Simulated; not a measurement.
# TiO2 monolayer (2H): optical mode 6 A1' to A1 against strain, fitted and tested on a withheld row

System: TiO2 monolayer (2H), 1 Ti and 2 O in the cell.

Method: DFT PBE, scalar-relativistic, plane waves, PAW; PAW set soft_1. Settings shared by all rows: cutoff 420 eV. The width is clamped, so the contraction across the strain that a free sheet shows is left out. These are harmonic frequencies at zero temperature: anharmonic shifts, linewidths and thermal expansion are left out. The starting cell was built on a prototype and not taken from a measurement. Only the zone centre was solved, so an instability at another wavevector cannot show here. In a sheet the LO-TO splitting vanishes at the zone centre, so no such term is missing here.

Optical modes are counted from below at rest and tracked from member to member by their patterns, and modes that stay within 0.3 cm⁻¹ of each other stand once; imaginary frequencies occur in the series; the cell is clamped and the atoms are relaxed.

The table, with one value held back:

| strain (%) | optical mode 6 A1' to A1 (cm⁻¹) |
| --- | --- |
| -3 | 721.68 |
| -2 | 720.39 |
| -1 | 719.12 |
| 0 | 717.84 |
| 1 | ? |
| 2 | 715.40 |
| 3 | 714.24 |
| 4 | 713.04 |
| 5 | 711.88 |

What optical mode 6 A1' to A1 should the row at strain = 1 % hold? Fit a suitable law to the other rows.

**Law.** A mode that keeps its pattern shifts smoothly with strain, linearly at first; a cubic holds the slope and its change. In symbols, ω = c0 + c1 x + c2 x² + c3 x³, x in %, with optical mode 6 A1' to A1 in cm⁻¹.

**Fit.** Least squares on 8 rows gives c0 = 717.855, c1 = -1.2416, c2 = 0.010903 and c3 = -2.9461e-4.

```csv
strain (%),computed,fit,computed − fit
-3,721.68,721.686,-0.006
-2,720.39,720.384,0.006
-1,719.12,719.108,0.012
0,717.84,717.855,-0.015
2,715.40,715.413,-0.013
3,714.24,714.220,0.020
4,713.04,713.044,-0.004
5,711.88,711.883,-0.003
```

At zero strain the mode shifts by -1.24 cm⁻¹, or -0.173 %, for each percent of strain.

**Prediction.** At strain = 1 % the law predicts 716.624 cm⁻¹. The computed value is 716.61 cm⁻¹, 0.014 below the prediction (under 0.1 % of it). The row lies between fitted rows, so this is an interpolation. The miss is about equal to the rms residual of the fit, 0.011.

Wall times in the study that this comes from, which may hold more runs than are used here (PBE, TiO2, 3 atoms, cutoff 420 eV), all on 4 threads of Arm Neoverse N1, shared host:

| run | k-mesh | runs | wall time |
| --- | --- | --- | --- |
| cell relaxation | 9×9×1 | 1 | 22 s |
| cell relaxation | 12×12×1 | 2 | 10 to 13 s each |
| DFPT phonons | 12×12×1 | 9 | 49 to 82 s each |
| relaxation of atoms | 12×12×1 | 8 | 31 to 37 s each |

[Logs are printed without paths, hosts, clocks, repeated set-up lines and the standing remarks that a program may print on its own settings, such as how far it seeks lower states.]

[Hosts, paths, dates, database ids (printed as entryN), source tags and the programs' standing remarks are cut or masked in the printed files.]
